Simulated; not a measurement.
## C(100)/TiO2(101) interface (120 atoms): geometry optimisation

The cell holds 120 atoms: 72 C, 16 Ti and 32 O. Cell: a = 10.239 Å, b = 7.570 Å, c = 23.581 Å, α = 90.0°, β = 90.0°, γ = 90.0°. It derives from C and TiO2. diamond-structure C(100), 3 repeat layers, 12 surface cells, strained +1.49 and +0.04 %; anatase TiO2(101), 2 layers, 2 cells, +0.00 and +0.00 %; outer planes 1.29 A apart, 12 A of vacuum above, displaced by a Gaussian of 0.02 A; then relaxed. Regions: C, 72 atoms (72 C); TiO2, 48 atoms (16 Ti and 32 O). Vacuum lies along c.

- method: Kohn-Sham DFT, LDA, PAW (set soft_2), plane waves
- program: unnamed code
- settings of one run: cutoff 420 eV, 1×2×1 k-mesh, Fermi-Dirac occupations, smearing width 0.025 eV, threads 4, repeats 1×1×1
- cost: 3 runs, 22 min in all on 4 threads of Arm Neoverse V2, shared host (the runs of this entry)
- notes: This run has no spin polarisation, although Ti can carry a moment. The program’s warnings: slots ram shed and xc potential rough in thin density. 3 levels are partly filled, by over 2 % (on the run’s k-points): no clear gap opens at this level. Levels of broken or missing bonds inside a gap of the host would look the same. The host structure and its lattice constant were typed by rule, without a check against the phase diagram. The main run has no spin polarisation, so moments on Ti can’t form in it, and no Hubbard term.
- energy change in the relaxation: -305.6 meV/atom
- r.m.s. displacement: 0.466 Å
- largest displacement: 0.798 Å
- free energy per atom: -620.6116 eV/atom
- r.m.s. force component: 0.00594 eV/Å
- wall time of the 3 DFT runs: 22 min

Relaxation lowers the energy by 306 meV/atom and moves atoms by 0.47 Å r.m.s.; the r.m.s. force component goes from 1.4 to 0.0059 eV/Å. By the final cutoffs 3 of 218 bonded pairs parted and 13 joined. First to last step the energy falls by 36.675 eV; the largest move, 0.80 Å, is that of C31, with 2 other atoms within 2 % of it.

[Hosts, paths, dates, database ids (printed as entryN), source tags and the programs' standing remarks are cut or masked in the printed files.]
